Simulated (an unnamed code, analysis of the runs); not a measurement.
# Scatterers in a linear Pt chain, part 5 of 7

Wanted: T(E), conductance and thermopower of the chain with each of a few defects.

unnamed code; DFT PBE, plane waves, PAW; relaxation of a chain's period (the session's first sound run).

So far, transmission at the energy nearest the Fermi level, one spin: step 5 (the open system) 0.350; step 8 (transmission) 1.24.

## (9) Landauer integrals

This step: Landauer integrals over the computed T(E), interpolated linearly between its energies (analysis of the runs above).

Numbers from this step:

```yaml
conductance_at_300_k_interpolated_from_t_e: 1.235 G₀
thermopower_at_300_k: 0.2431 μV/K
lorenz_number_over_l0: 0.9844
```

T(E) held rigid; rough near sharp steps of T(E). Table of conductance at 300 K by shift of the leads' level:

```
shift of the leads' level (eV)  conductance at 300 K (G₀)
                         -1.65                      0.852
                         -1.55                      0.755
                         -1.40                       1.04
                         -1.30                       1.20
                         -1.20                       1.16
                         -1.10                       1.11
                         -0.95                       1.06
                         -0.85                       1.04
                         -0.75                       1.03
                         -0.65                       1.04
                         -0.50                       1.08
                         -0.40                       1.11
                         -0.30                       1.14
                         -0.15                       1.20
                         -0.05                       1.23
                          0.05                       1.22
                          0.15                       1.17
                          0.30                       1.11
                          0.40                       1.08
                          0.50                       1.05
                          0.65                       1.01
                          0.75                      0.951
                          0.85                      0.817
                          0.95                      0.548
                          1.10                     0.0827
                          1.20                     0.0472
                          1.30                      0.173
                          1.40                      0.314
                          1.55                      0.468
                          1.65                      0.538
```

T(E) held rigid; rough near sharp steps of T(E). Table of thermopower at 300 K by shift of the leads' level:

```
shift of the leads' level (eV)  thermopower at 300 K (μV/K)
                         -1.65                         8.38
                         -1.55                         5.16
                         -1.45                        -25.8
                         -1.40                        -21.4
                         -1.30                        -1.10
                         -1.20                         3.07
                         -1.10                         2.76
                         -1.05                         2.48
                         -0.95                         1.89
                         -0.85                         1.09
                         -0.75                      0.00860
                         -0.65                        -1.10
                         -0.60                        -1.55
                         -0.50                        -2.13
                         -0.40                        -2.31
                         -0.30                        -2.28
                         -0.20                        -2.21
                         -0.15                        -2.13
                         -0.05                        -1.15
                          0.05                         2.03
                          0.15                         3.48
                          0.20                         2.94
                          0.30                         2.08
                          0.40                         1.81
                          0.50                         1.73
                          0.60                         2.24
                          0.65                         3.01
                          0.75                         6.85
                          0.85                         17.5
                          0.95                         44.1
                          1.05                          104
                          1.10                          150
                          1.20                         -108
                          1.30                        -61.0
                          1.40                        -29.5
                          1.45                        -21.6
                          1.55                        -12.7
                          1.65                        -8.29
```

The two levels move by half the bias each and T(E) is held rigid. Current from the zero-bias T(E) against bias:

```
bias (V)  current from the zero-bias T(E) (μA)
   0.000                                     0
   0.100                                  9.55
   0.200                                  19.0
   0.300                                  28.3
   0.400                                  37.3
   0.500                                  46.3
   0.600                                  55.1
   0.700                                  63.7
   0.800                                  72.3
   0.900                                  80.7
   1.000                                  89.0
   1.100                                  97.2
   1.200                                   105
   1.300                                   113
   1.400                                   121
   1.500                                   129
   1.600                                   137
   1.700                                   144
   1.800                                   151
   1.900                                   157
   2.000                                   163
```

The thermopower is 0.243 μV/K. The Lorenz ratio is 0.98, where the Wiedemann-Franz law gives 1. Moving the level by up to 0.1 eV either way gives -1.9 to 3.3 μV/K.

## (10) Relaxing the junction, spin none

This step: DFT PBE, plane waves, PAW; relaxation of a junction in a chain, ends held (unnamed code).

System of this step: linear Pt chain, one Pt replaced by P. The cell holds 13 atoms: 12 Pt and 1 P. Cell: a = 7.500 Å, b = 7.500 Å, c = 30.048 Å, α = 90.0°, β = 90.0°, γ = 90.0°. Regions: held atoms, 8 atoms (8 Pt); free atoms, 5 atoms (4 Pt and 1 P). Vacuum lies along a and b. The structure's axis is c.

5 atoms at the defect are free to relax, while 8 stay where the perfect chain has them, so that the ends still repeat as a lead.

input.yaml

```yaml
crystal:
  lattice:
    - [7.5, 0.0, 0.0]
    - [0.0, 7.5, 0.0]
    - [0.0, 0.0, 30.0477103892]
  atoms:
    - { symbol: Pt, position: [0.5, 0.5, 0.0] }
    - { symbol: Pt, position: [0.5, 0.5, 0.078259413] }
    - { symbol: Pt, position: [0.5, 0.5, 0.156518826] }
    - { symbol: Pt, position: [0.5, 0.5, 0.23477824] }
    - { symbol: Pt, position: [0.5, 0.5, 0.313037653] }
    - { symbol: Pt, position: [0.5, 0.5, 0.391297066] }
    - { symbol: P, position: [0.5, 0.5, 0.460870293] }
    - { symbol: Pt, position: [0.5, 0.5, 0.530443521] }
    - { symbol: Pt, position: [0.5, 0.5, 0.608702934] }
    - { symbol: Pt, position: [0.5, 0.5, 0.686962347] }
    - { symbol: Pt, position: [0.5, 0.5, 0.76522176] }
    - { symbol: Pt, position: [0.5, 0.5, 0.843481174] }
    - { symbol: Pt, position: [0.5, 0.5, 0.921740587] }
kpoints:
  mp_grid: { grid: [1, 1, 2] }
scf:
  occupations: { method: fermi_dirac, width: 0.05 }
hamiltonian:
  xc: pbe
relax:
  constraints: [{ sites: [0, 1, 2, 3, 9, 10, 11, 12] }]
  f_tol: 0.03
  max_steps: 40
```

Launch:

```
$ dft run input.yaml --threads 4 --pin off --max-ram 8192MiB --backend cpu --events-out ev --progress --plain --runs-dir out
```

Numbers of over 12 decimals in the logs are rounded to 6 here.

The program printed:

```text
[...]
Crystal: 13 atoms, lattice volume = 1690.184 Å³
Basis set: ecut = 420 eV, 33069 PW (Γ), exchange–correlation on 108×108×432 points (8 copies of the dense FFT grid, shifted against one another)
Bands: 133, of which v1, the nominal top of the filled ones, is band 111 counted from 1 (110 counted from 0)
Symmetry: 16 space group operations
[...]
k-points: 2
[...]
SCF iter   1: F=—  HF=-151001.345414 eV  |F-HF|=—  |Δ(HF+E_count)|=         —  Δρ=9.37e-3  dr2=6.92e0  ethr=1.77e-3  ⟨swp⟩=8.0  Hψ=1095  notcnv=0  defer=3
[...]
SCF iter   9: F=-151001.141962 eV  HF=-151001.141971 eV  |F-HF|=8.52e-6  |Δ(HF+E_count)|=   3.61e-9  Δρ=1.69e-5  dr2=9.55e-6  ethr=1.02e-8  ⟨swp⟩=4.0  Hψ=803  notcnv=0
SCF 1 converged in 9 iterations: F = -151001.141962 eV  dr2 = 9.55e-6
[...]
relax step   1: F+E_penalty+E_count = -151001.14196215 eV  Δ(F+E_penalty+E_count) = +0.000e0 eV  max|allowed force component| = 1.447e0 eV/Å  Δτ_max = 0.0000 Å  (9 SCF iters, dr2 threshold 2.25e-5 eV, accepted)
[...]
SCF iter   6: F=-151001.221261 eV  HF=-151001.221298 eV  |F-HF|=3.64e-5  |Δ(HF+E_count)|=   7.06e-6  Δρ=3.70e-5  dr2=4.47e-5  ethr=4.52e-8  ⟨swp⟩=3.0  Hψ=942  notcnv=0
SCF 2 converged in 6 iterations: F = -151001.221261 eV  dr2 = 4.47e-5
[...]
relax step   2: F+E_penalty+E_count = -151001.22126123 eV  Δ(F+E_penalty+E_count) = -7.930e-2 eV  max|allowed force component| = 1.169e-1 eV/Å  Δτ_max = 0.0390 Å  (6 SCF iters, dr2 threshold 1.00e-4 eV, accepted)
SCF iter   1: F=—  HF=-151001.223802 eV  |F-HF|=—  |Δ(HF+E_count)|=         —  Δρ=5.11e-4  dr2=7.72e-3  ethr=1.74e-5  ⟨swp⟩=2.0  Hψ=471  notcnv=0  defer=21
[...]
SCF iter   8: F=-151001.222009 eV  HF=-151001.222009 eV  |F-HF|=4.48e-8  |Δ(HF+E_count)|=   3.33e-8  Δρ=1.07e-6  dr2=5.88e-8  ethr=4.52e-11  ⟨swp⟩=4.0  Hψ=826  notcnv=0
SCF 3 converged in 8 iterations: F = -151001.222009 eV  dr2 = 5.88e-8
relax step   3: F+E_penalty+E_count = -151001.22200882 eV  Δ(F+E_penalty+E_count) = -7.476e-4 eV  max|allowed force component| = 3.892e-2 eV/Å  Δτ_max = 0.0066 Å  (8 SCF iters, accepted)
SCF iter   1: F=—  HF=-151001.223400 eV  |F-HF|=—  |Δ(HF+E_count)|=         —  Δρ=1.38e-4  dr2=5.81e-4  ethr=2.51e-6  ⟨swp⟩=2.0  Hψ=457  notcnv=0  defer=21
[...]
SCF iter   6: F=-151001.222118 eV  HF=-151001.222118 eV  |F-HF|=1.52e-8  |Δ(HF+E_count)|=   1.12e-8  Δρ=8.19e-7  dr2=2.39e-8  ethr=4.52e-11  ⟨swp⟩=4.0  Hψ=827  notcnv=0
SCF 4 converged in 6 iterations: F = -151001.222118 eV  dr2 = 2.39e-8
relax step   4: F+E_penalty+E_count = -151001.22211750 eV  Δ(F+E_penalty+E_count) = -1.087e-4 eV  max|allowed force component| = 8.130e-4 eV/Å  Δτ_max = 0.0017 Å  (6 SCF iters, accepted)
SCF converged after 6 iterations
Free energy (F): -151001.222118 eV
[...]
Internal energy: -151001.039003 eV  (E = F + TS)
E sigma→0 (E₀):  -151001.130560 eV
Entropy (-TS):   -0.183115 eV (-14.086 meV/atom)
Fermi energy:    -2.851249 eV
[...]
--- Forces (eV/Å), atoms counted from 1 ---
  atom   1  Pt     0.00000000     0.00000000     0.25555756
  atom   2  Pt     0.00000000     0.00000000     0.36942443
  atom   3  Pt     0.00000000     0.00000000     0.03419362
  atom   4  Pt    -0.00000000     0.00000000    -1.05984690
  atom   5  Pt    -0.00000000    -0.00000000     0.00052267
  atom   6  Pt     0.00000000    -0.00000000    -0.00081296
  atom   7  P     -0.00000000     0.00000000     0.00000000
  atom   8  Pt     0.00000000     0.00000000     0.00081296
  atom   9  Pt    -0.00000000     0.00000000    -0.00052267
  atom  10  Pt    -0.00000000     0.00000000     1.05984690
  atom  11  Pt     0.00000000    -0.00000000    -0.03419362
  atom  12  Pt     0.00000000     0.00000000    -0.36942443
  atom  13  Pt    -0.00000000    -0.00000000    -0.25555756
  max |Σ_I F_I| component: 1.08e-23 eV/Å
--- Relaxed structure (4 steps of the walk, 4 accepted, 0 SCFs on fresh bases) ---
  F+E_penalty+E_count = -151001.22211750 eV   max|allowed force component| = 8.130e-4 eV/Å
  atoms:
    - { symbol: Pt, position: [0.5, 0.5, -1.1538458329821785e-10] }
    - { symbol: Pt, position: [0.5, 0.5, 0.078259] }
    - { symbol: Pt, position: [0.5, 0.5, 0.156519] }
    - { symbol: Pt, position: [0.5, 0.5, 0.234778] }
    - { symbol: Pt, position: [0.5, 0.5, 0.312410] }
    - { symbol: Pt, position: [0.5, 0.5, 0.392761] }
    - { symbol: P, position: [0.5, 0.5, 0.460870] }
    - { symbol: Pt, position: [0.5, 0.5, 0.528980] }
    - { symbol: Pt, position: [0.5, 0.5, 0.609330] }
    - { symbol: Pt, position: [0.5, 0.5, 0.686962] }
    - { symbol: Pt, position: [0.5, 0.5, 0.765222] }
    - { symbol: Pt, position: [0.5, 0.5, 0.843481] }
    - { symbol: Pt, position: [0.5, 0.5, 0.921741] }
```

Wall time 12 s (4 threads of Intel Xeon 6975P-C (Granite Rapids), shared host); peak memory 2.3 GiB.

Step by step:

```
step  energy less that of the first step (eV)  largest force component (eV/Å)
   1                                   0.0000                          1.4473
   2                                  -0.0793                          0.1169
   3                                  -0.0800                          0.0389
   4                                  -0.0802                          0.0008
```

The run keeps the 16 symmetry operations that it works with, so distortions that break them were not tested.

The atoms that moved most (Å):

```
atom     dx     dy      dz  length
 Pt8  0.000  0.000  -0.044   0.044
 Pt6  0.000  0.000   0.044   0.044
 Pt5  0.000  0.000  -0.019   0.019
 Pt9  0.000  0.000   0.019   0.019
```

The relaxed structure:

```cif
data_structure
_symmetry_space_group_name_H-M 'P 1'
_symmetry_Int_Tables_number 1
_cell_length_a 7.5000
_cell_length_b 7.5000
_cell_length_c 30.0477
_cell_angle_alpha 90.000
_cell_angle_beta 90.000
_cell_angle_gamma 90.000
_cell_volume 1690.18
loop_
_atom_site_label
_atom_site_type_symbol
_atom_site_fract_x
_atom_site_fract_y
_atom_site_fract_z
_atom_site_occupancy
Pt1 Pt 0.50000 0.50000 0.00000 1
Pt2 Pt 0.50000 0.50000 0.07826 1
Pt3 Pt 0.50000 0.50000 0.15652 1
Pt4 Pt 0.50000 0.50000 0.23478 1
Pt5 Pt 0.50000 0.50000 0.31241 1
Pt6 Pt 0.50000 0.50000 0.39276 1
P7 P 0.50000 0.50000 0.46087 1
Pt8 Pt 0.50000 0.50000 0.52898 1
Pt9 Pt 0.50000 0.50000 0.60933 1
Pt10 Pt 0.50000 0.50000 0.68696 1
Pt11 Pt 0.50000 0.50000 0.76522 1
Pt12 Pt 0.50000 0.50000 0.84348 1
Pt13 Pt 0.50000 0.50000 0.92174 1
```

This step gave:

* energy at zero smearing: -151001.1306 eV

The largest force component on a free atom ends at 0.001 eV/Å, under the limit of 0.03. P ends nearest to Pt at 2.05 Å and Pt at 2.05 Å.

(Part 5 of 7 ends here.)

[Logs are printed without paths, hosts, clocks, repeated set-up lines and the standing remarks that a program may print on its own settings, such as how far it seeks lower states.]

[Hosts, paths, dates, database ids (printed as entryN), source tags and the programs' standing remarks are cut or masked in the printed files.]
